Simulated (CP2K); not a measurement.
# Near-edge X-ray absorption of 2-acetylthiophene by TDDFT, part 2 of 2

Wanted: line positions and strengths at the C K edge of 2-acetylthiophene.

CP2K 2026.2; core excitations of 2-acetylthiophene by linear-response TDDFT with core-valence separation.

So far. Step 2 (Geometry): The optimisation converged. Bond lengths (Å): C1–C2 1.517, C2–O3 1.236, C2–C4 1.470, C4–C5 1.389, C4–S8 1.734, C5–C6 1.415, C6–C7 1.382, C7–S8 1.710, C–H 1.087 to 1.100.

## (4) GW2X correction, C K edge

Level of this step: core excitations by linear-response TDDFT with core-valence separation, all-electron GAPW, PBEh(45%), GW2X correction of the core level (CP2K).

Changed: GW2X switched on. The orbitals of the earlier run with this functional and basis are copied in, so most of the SCF is skipped.

The input, run.inp:

```
&GLOBAL
  PROJECT mol
  RUN_TYPE ENERGY
  PRINT_LEVEL LOW
  PREFERRED_DIAG_LIBRARY SCALAPACK
&END GLOBAL
&FORCE_EVAL
  &DFT
    BASIS_SET_FILE_NAME EMSL_BASIS_SETS
    POTENTIAL_FILE_NAME POTENTIAL
    AUTO_BASIS RI_XAS MEDIUM
    CHARGE 0
    &MGRID
      CUTOFF 300
      REL_CUTOFF 50
      NGRIDS 5
    &END MGRID
    &QS
      METHOD GAPW
    &END QS
    &POISSON
      PERIODIC NONE
      PSOLVER WAVELET
    &END POISSON
    &SCF
      SCF_GUESS RESTART
      EPS_SCF 1.0E-07
      MAX_SCF 60
    &END SCF
    &XC
      &XC_FUNCTIONAL
        &HYB_GGA_XC_PBEH
          _BETA 0.45
        &END HYB_GGA_XC_PBEH
      &END XC_FUNCTIONAL
      &HF
        FRACTION 0.45
        &MEMORY
          MAX_MEMORY 4800
        &END MEMORY
      &END HF
    &END XC
    &XAS_TDP
      &DONOR_STATES
        DEFINE_EXCITED BY_INDEX
        ATOM_LIST 1 2 4 5 6 7
        STATE_TYPES 1s 1s 1s 1s 1s 1s
        N_SEARCH 12
        LOCALIZE
      &END DONOR_STATES
      TAMM_DANCOFF T
      N_EXCITED 30
      GRID C 150 200
      &KERNEL
        RI_REGION 3
        &XC_FUNCTIONAL
          &HYB_GGA_XC_PBEH
            _BETA 0.45
          &END HYB_GGA_XC_PBEH
        &END XC_FUNCTIONAL
        &EXACT_EXCHANGE
          FRACTION 0.45
        &END EXACT_EXCHANGE
      &END KERNEL
      &GW2X
      &END GW2X
    &END XAS_TDP
    &LOCALIZE
    &END LOCALIZE
  &END DFT
  &SUBSYS
    &CELL
      ABC 15 15 15
      PERIODIC NONE
    &END CELL
    &TOPOLOGY
      &CENTER_COORDINATES
      &END CENTER_COORDINATES
    &END TOPOLOGY
    &COORD
      C    -2.324162   -0.250668   -0.399240
      C    -1.329740   -0.454067    0.728580
      O    -1.685132   -0.870333    1.837079
      C     0.080679   -0.138549    0.460927
      C     0.690993    0.347055   -0.688350
      C     2.086891    0.521068   -0.537345
      C     2.519186    0.164351    0.726391
      S     1.241511   -0.377029    1.726278
      H    -3.321089   -0.536241   -0.049779
      H    -2.052900   -0.858878   -1.273862
      H    -2.336076    0.800221   -0.722341
      H     0.145624    0.568676   -1.603357
      H     2.749935    0.888726   -1.317488
      H     3.534280    0.195667    1.112508
    &END COORD
    &KIND C
      BASIS_SET aug-cc-pVDZ
      POTENTIAL ALL
    &END KIND
    &KIND O
      BASIS_SET aug-cc-pVDZ
      POTENTIAL ALL
    &END KIND
    &KIND S
      BASIS_SET aug-cc-pVDZ
      POTENTIAL ALL
    &END KIND
    &KIND H
      BASIS_SET aug-cc-pVDZ
      POTENTIAL ALL
    &END KIND
  &END SUBSYS
&END FORCE_EVAL
```

Run with:

```sh
OMP_NUM_THREADS=2 cp2k.psmp -i run.inp -o run.out
```

Numbers of over 12 decimals in the logs are rounded to 6 here.

The log of the run:

```text
 [... SCF ...]
 Total energy:                                              -705.254032
 [...]
  # Start of calculations for donor state of type 1s for atom   5 of kind C
    The following localized MO(s) have been associated with the donor state(s)
    based on the overlap with the components of a minimal STO basis:
                                             Spin   MO index     overlap(sum)
                                                1          6          0.97371
    The next best overlap for spin 1 is 0.00000 for MO with index    1
    Mulliken population analysis retricted to the associated MO(s) yields:
                                                  Spin  MO index     charge
                                                     1         6      0.972
    - GW2X correction for donor MO with spin  1 and MO index    6:
                             iteration                convergence (eV)
                                     1                       11.133094
                                     2                        2.320331
                                     3                        0.037412
                                     4                        0.000008
      Final GW2X shift for this donor MO (eV):   5.613745
    Calculations done:
    First singlet XAS excitation energy (eV):                286.700156
    Ionization potentials for XPS (GW2X):                    292.403028
  # Start of calculations for donor state of type 1s for atom   7 of kind C
    The following localized MO(s) have been associated with the donor state(s)
    based on the overlap with the components of a minimal STO basis:
                                             Spin   MO index     overlap(sum)
                                                1          4          0.98205
    The next best overlap for spin 1 is 0.00000 for MO with index    1
    Mulliken population analysis retricted to the associated MO(s) yields:
                                                  Spin  MO index     charge
                                                     1         4      0.981
    - GW2X correction for donor MO with spin  1 and MO index    4:
                             iteration                convergence (eV)
[...]
Final GW2X shift for this donor MO (eV):   5.138571
    Calculations done:
    First singlet XAS excitation energy (eV):                286.608517
    Ionization potentials for XPS (GW2X):                    292.431340
  # Computing the RI 3-center Exchange integrals for batch    2(/   3) of 2 atoms of kind: C
  # Start of calculations for donor state of type 1s for atom   4 of kind C
    The following localized MO(s) have been associated with the donor state(s)
    based on the overlap with the components of a minimal STO basis:
                                             Spin   MO index     overlap(sum)
[...]
The following localized MO(s) have been associated with the donor state(s)
    based on the overlap with the components of a minimal STO basis:
                                             Spin   MO index     overlap(sum)
[...]
The next best overlap for spin 1 is 0.00000 for MO with index    1
    Mulliken population analysis retricted to the associated MO(s) yields:
                                                  Spin  MO index     charge
[...]
- GW2X correction for donor MO with spin  1 and MO index    7:
                             iteration                convergence (eV)
[...]
Final GW2X shift for this donor MO (eV):   5.683749
    Calculations done:
    First singlet XAS excitation energy (eV):                287.498539
    Ionization potentials for XPS (GW2X):                    292.233529
  # Computing the RI 3-center Exchange integrals for batch    3(/   3) of 2 atoms of kind: C
  # Start of calculations for donor state of type 1s for atom   1 of kind C
    The following localized MO(s) have been associated with the donor state(s)
    based on the overlap with the components of a minimal STO basis:
                                             Spin   MO index     overlap(sum)
[...]
The next best overlap for spin 1 is 0.00000 for MO with index    1
    Mulliken population analysis retricted to the associated MO(s) yields:
                                                  Spin  MO index     charge
[...]
- GW2X correction for donor MO with spin  1 and MO index    8:
                             iteration                convergence (eV)
[...]
Final GW2X shift for this donor MO (eV):   6.352615
    Calculations done:
    First singlet XAS excitation energy (eV):                288.592782
    Ionization potentials for XPS (GW2X):                    292.519848
  # Start of calculations for donor state of type 1s for atom   2 of kind C
    The following localized MO(s) have been associated with the donor state(s)
    based on the overlap with the components of a minimal STO basis:
                                             Spin   MO index     overlap(sum)
                                                1          3          0.99143
    The next best overlap for spin 1 is 0.00000 for MO with index    1
    Mulliken population analysis retricted to the associated MO(s) yields:
                                                  Spin  MO index     charge
                                                     1         3      0.991
    - GW2X correction for donor MO with spin  1 and MO index    3:
                             iteration                convergence (eV)
[...]
3                        0.015669
                                     4                        0.000001
      Final GW2X shift for this donor MO (eV):   6.177841
    Calculations done:
    First singlet XAS excitation energy (eV):                288.099590
    Ionization potentials for XPS (GW2X):                    294.970776
  !===========================================================================!
  !     End of TDDFPT driven X-rays absorption spectroscopy calculations      !
  !===========================================================================!
 ENERGY| Total FORCE_EVAL ( QS ) energy [hartree]           -703.098503
```

Elapsed: 71 s, on 2 threads of Arm Neoverse V2, shared host; peak memory 3.7 GiB; 2.1 min of CPU time.

The closing ENERGY line (-703.099 Ha) differs from the SCF total energy (-705.254 Ha); it is printed after the GW2X step and isn't used here.

Against PBEh(45%) in aug-cc-pVDZ, the leading lines move by +6.35 eV (C1, to 291.00), +6.18 eV (C2, to 288.10), +4.95 eV (C4, to 286.55), +5.61 eV (C5, to 286.70), +5.69 eV (C6, to 287.50) and +5.14 eV (C7, to 286.61).

```csv
atom,GW2X shift (eV),core ionisation energy (eV),leading line (eV),term value (eV)
C1,6.35,292.52,291.00,1.52
C2,6.18,294.97,288.10,6.87
C4,4.95,292.08,286.55,5.53
C5,5.61,292.40,286.70,5.70
C6,5.68,292.23,287.50,4.73
C7,5.14,292.43,286.61,5.82
```

## (5) Another basis, C K edge

Changed: basis from aug-cc-pVDZ to 6-31G*.

The input, run.inp:

```
&GLOBAL
  PROJECT mol
  RUN_TYPE ENERGY
  PRINT_LEVEL LOW
  PREFERRED_DIAG_LIBRARY SCALAPACK
&END GLOBAL
&FORCE_EVAL
  &DFT
    BASIS_SET_FILE_NAME EMSL_BASIS_SETS
    POTENTIAL_FILE_NAME POTENTIAL
    AUTO_BASIS RI_XAS MEDIUM
    CHARGE 0
    &MGRID
      CUTOFF 300
      REL_CUTOFF 50
      NGRIDS 5
    &END MGRID
    &QS
      METHOD GAPW
    &END QS
    &POISSON
      PERIODIC NONE
      PSOLVER WAVELET
    &END POISSON
    &SCF
      SCF_GUESS ATOMIC
      EPS_SCF 1.0E-07
      MAX_SCF 60
    &END SCF
    &XC
      &XC_FUNCTIONAL
        &HYB_GGA_XC_PBEH
          _BETA 0.45
        &END HYB_GGA_XC_PBEH
      &END XC_FUNCTIONAL
      &HF
        FRACTION 0.45
        &MEMORY
          MAX_MEMORY 4800
        &END MEMORY
      &END HF
    &END XC
    &XAS_TDP
      &DONOR_STATES
        DEFINE_EXCITED BY_INDEX
        ATOM_LIST 1 2 4 5 6 7
        STATE_TYPES 1s 1s 1s 1s 1s 1s
        N_SEARCH 12
        LOCALIZE
      &END DONOR_STATES
      TAMM_DANCOFF T
      N_EXCITED 30
      GRID C 150 200
      &KERNEL
        RI_REGION 3
        &XC_FUNCTIONAL
          &HYB_GGA_XC_PBEH
            _BETA 0.45
          &END HYB_GGA_XC_PBEH
        &END XC_FUNCTIONAL
        &EXACT_EXCHANGE
          FRACTION 0.45
        &END EXACT_EXCHANGE
      &END KERNEL
    &END XAS_TDP
    &LOCALIZE
    &END LOCALIZE
  &END DFT
  &SUBSYS
    &CELL
      ABC 15 15 15
      PERIODIC NONE
    &END CELL
    &TOPOLOGY
      &CENTER_COORDINATES
      &END CENTER_COORDINATES
    &END TOPOLOGY
    &COORD
      C    -2.324162   -0.250668   -0.399240
      C    -1.329740   -0.454067    0.728580
      O    -1.685132   -0.870333    1.837079
      C     0.080679   -0.138549    0.460927
      C     0.690993    0.347055   -0.688350
      C     2.086891    0.521068   -0.537345
      C     2.519186    0.164351    0.726391
      S     1.241511   -0.377029    1.726278
      H    -3.321089   -0.536241   -0.049779
      H    -2.052900   -0.858878   -1.273862
      H    -2.336076    0.800221   -0.722341
      H     0.145624    0.568676   -1.603357
      H     2.749935    0.888726   -1.317488
      H     3.534280    0.195667    1.112508
    &END COORD
    &KIND C
      BASIS_SET 6-31G*
      POTENTIAL ALL
    &END KIND
    &KIND O
      BASIS_SET 6-31G*
      POTENTIAL ALL
    &END KIND
    &KIND S
      BASIS_SET 6-31G*
      POTENTIAL ALL
    &END KIND
    &KIND H
      BASIS_SET 6-31G*
      POTENTIAL ALL
    &END KIND
  &END SUBSYS
&END FORCE_EVAL
```

The log of the run:

```text
 [... SCF ...]
 Total energy:                                              -705.186795
 [...]
  # Start of calculations for donor state of type 1s for atom   5 of kind C
    The following localized MO(s) have been associated with the donor state(s)
    based on the overlap with the components of a minimal STO basis:
                                             Spin   MO index     overlap(sum)
                                                1          6          0.99730
[...]
Mulliken population analysis retricted to the associated MO(s) yields:
                                                  Spin  MO index     charge
                                                     1         3      1.000
    Calculations done:
    First singlet XAS excitation energy (eV):                281.969544
  !===========================================================================!
  !     End of TDDFPT driven X-rays absorption spectroscopy calculations      !
  !===========================================================================!
 ENERGY| Total FORCE_EVAL ( QS ) energy [hartree]           -705.186795
```

The job ended after 72 s (2 threads; peak memory 1.9 GiB; 1.9 min of CPU time).

Against PBEh(45%) in aug-cc-pVDZ, the leading lines move by +0.05 eV (C2, to 281.97), +0.02 eV (C4, to 281.62), +0.05 eV (C5, to 281.14), +0.03 eV (C6, to 281.84) and -0.04 eV (C7, to 281.43). For C1 the rule picks another line of the list in the two runs, so no shift is given.

```csv
atom,energy (eV),states,"strength, one atom"
C1 (bonded to C and 3 H),284.91,1,0.0139
,285.32,1,0.0246
,285.74,1,0.0242
,286.14,1,0.0137
C2 (bonded to 2 C and O),281.97,1,0.0620
,286.70,1,0.0109
,289.07,1,0.0020
,289.20,1,0.0143
C4 (bonded to 2 C and S),281.62,1,0.0298
,284.29,1,0.0403
,284.78,1,0.0203
,286.26,1,0.0059
C5 (bonded to 2 C and H),281.14,1,0.0444
,284.53,1,0.0083
,285.47,1,0.0113
,286.25,1,0.0201
C6 (bonded to 2 C and H),281.84,1,0.0352
,283.02,1,0.0194
,285.45,1,0.0102
,285.83,1,0.0240
"C7 (bonded to C, S and H)",281.43,1,0.0490
,284.82,1,0.0326
,285.24,1,0.0042
,286.45,1,0.0262
```

## (6) Another input, C K edge

In this try the input is made faulty on purpose, to show what that does.

The input, run.inp:

```
&GLOBAL
  PROJECT mol
  RUN_TYPE ENERGY
  PRINT_LEVEL LOW
  PREFERRED_DIAG_LIBRARY SCALAPACK
&END GLOBAL
&FORCE_EVAL
  &DFT
    BASIS_SET_FILE_NAME EMSL_BASIS_SETS
    POTENTIAL_FILE_NAME POTENTIAL
    AUTO_BASIS RI_XAS MEDIUM
    CHARGE 0
    &MGRID
      CUTOFF 300
      REL_CUTOFF 50
      NGRIDS 5
    &END MGRID
    &QS
      METHOD GAPW
    &END QS
    &POISSON
      PERIODIC NONE
      PSOLVER WAVELET
    &END POISSON
    &SCF
      SCF_GUESS RESTART
      EPS_SCF 1.0E-07
      MAX_SCF 60
    &END SCF
    &XC
      &XC_FUNCTIONAL
        &HYB_GGA_XC_PBEH
          _BETA 0.45
        &END HYB_GGA_XC_PBEH
      &END XC_FUNCTIONAL
      &HF
        FRACTION 0.45
        &MEMORY
          MAX_MEMORY 4800
        &END MEMORY
      &END HF
    &END XC
    &XAS_TDP
      &DONOR_STATES
        DEFINE_EXCITED BY_INDEX
        ATOM_LIST 1 2 4 5 6 7
        STATE_TYPES 1s 1s 1s 1s 1s 1s
        N_SEARCH 12
        LOCALIZE
      &END DONOR_STATES
      TAMM_DANCOFF T
      N_EXCITED 2
      GRID C 150 200
      &KERNEL
        RI_REGION 3
        &XC_FUNCTIONAL
          &HYB_GGA_XC_PBEH
            _BETA 0.45
          &END HYB_GGA_XC_PBEH
        &END XC_FUNCTIONAL
        &EXACT_EXCHANGE
          FRACTION 0.45
        &END EXACT_EXCHANGE
      &END KERNEL
    &END XAS_TDP
    &LOCALIZE
    &END LOCALIZE
  &END DFT
  &SUBSYS
    &CELL
      ABC 15 15 15
      PERIODIC NONE
    &END CELL
    &TOPOLOGY
      &CENTER_COORDINATES
      &END CENTER_COORDINATES
    &END TOPOLOGY
    &COORD
      C    -2.324162   -0.250668   -0.399240
      C    -1.329740   -0.454067    0.728580
      O    -1.685132   -0.870333    1.837079
      C     0.080679   -0.138549    0.460927
      C     0.690993    0.347055   -0.688350
      C     2.086891    0.521068   -0.537345
      C     2.519186    0.164351    0.726391
      S     1.241511   -0.377029    1.726278
      H    -3.321089   -0.536241   -0.049779
      H    -2.052900   -0.858878   -1.273862
      H    -2.336076    0.800221   -0.722341
      H     0.145624    0.568676   -1.603357
      H     2.749935    0.888726   -1.317488
      H     3.534280    0.195667    1.112508
    &END COORD
    &KIND C
      BASIS_SET aug-cc-pVDZ
      POTENTIAL ALL
    &END KIND
    &KIND O
      BASIS_SET aug-cc-pVDZ
      POTENTIAL ALL
    &END KIND
    &KIND S
      BASIS_SET aug-cc-pVDZ
      POTENTIAL ALL
    &END KIND
    &KIND H
      BASIS_SET aug-cc-pVDZ
      POTENTIAL ALL
    &END KIND
  &END SUBSYS
&END FORCE_EVAL
```

The log of the run:

```text
 [... SCF ...]
 Total energy:                                              -705.254032
 [...]
  # Start of calculations for donor state of type 1s for atom   5 of kind C
    The following localized MO(s) have been associated with the donor state(s)
    based on the overlap with the components of a minimal STO basis:
                                             Spin   MO index     overlap(sum)
                                                1          6          0.97371
[...]
Mulliken population analysis retricted to the associated MO(s) yields:
                                                  Spin  MO index     charge
                                                     1         3      0.991
    Calculations done:
    First singlet XAS excitation energy (eV):                281.921749
  !===========================================================================!
  !     End of TDDFPT driven X-rays absorption spectroscopy calculations      !
  !===========================================================================!
 ENERGY| Total FORCE_EVAL ( QS ) energy [hartree]           -705.254032
```

Run time: 66 s. Hardware: 2 threads; peak memory 3.5 GiB.

The input has a fault: far too few excited states. Against PBEh(45%) in aug-cc-pVDZ, the leading lines stay where they were. For C1 the rule picks another line of the list in the two runs, so no shift is given.

```csv
atom,energy (eV),states,"strength, one atom"
C1 (bonded to C and 3 H),283.98,1,0.0063
C2 (bonded to 2 C and O),281.92,1,0.0628
,286.63,1,0.0108
C4 (bonded to 2 C and S),281.60,1,0.0303
,284.37,1,0.0399
C5 (bonded to 2 C and H),281.09,1,0.0453
,284.30,1,0.0087
C6 (bonded to 2 C and H),281.81,1,0.0366
,282.91,1,0.0185
"C7 (bonded to C, S and H)",281.47,1,0.0499
,284.94,1,0.0245
```

## (7) The C K edge level by level

```csv
level,exact exchange (%),C1 (eV),C2 (eV),C4 (eV),C5 (eV),C6 (eV),C7 (eV)
PBEh(45%),45,284.65*,281.92,281.60,281.09,281.81,281.47
PBEh(45%) + GW2X,45,291.00*,288.10,286.55,286.70,287.50,286.61
```

Leading lines; a star marks one with a weaker line over the strength cut below it.

## (8) Summary of results

| Quantity | Value |
| --- | --- |
| C 1s ionisation energy, PBEh(45%) + GW2X | C1 292.52, C2 294.97, C4 292.08, C5 292.40, C6 292.23 and C7 292.43 eV |
| C K edge, leading lines, PBEh(45%) + GW2X | C1 291.00 eV, C2 288.10 eV, C4 286.55 eV, C5 286.70 eV, C6 287.50 eV and C7 286.61 eV |

What this shows: At PBEh(45%) + GW2X the leading lines run from C4 (bonded to 2 C and S) to C1 (bonded to C and 3 H) over 4.45 eV. Not shown: PBE at the C K edge, which gave a spurious low root or one that runs against the share of exact exchange. Lines are vertical, at one geometry, with no vibrational structure. GW2X ionisation energies and lines can be off by 1 to 2 eV either way, and a good line position may hide errors that cancel. These values hold no scalar relativity, about 0.1 eV for C 1s. Rydberg lines, and the discretised continuum above threshold, depend on the basis and the box.

[Banner, clock and machine lines of the logs are left out without a mark of their own.]

[Logs are printed without paths, hosts, clocks, repeated set-up lines and the standing remarks that a program may print on its own settings, such as how far it seeks lower states.]

[Hosts, paths, dates, database ids (printed as entryN), source tags and the programs' standing remarks are cut or masked in the printed files.]
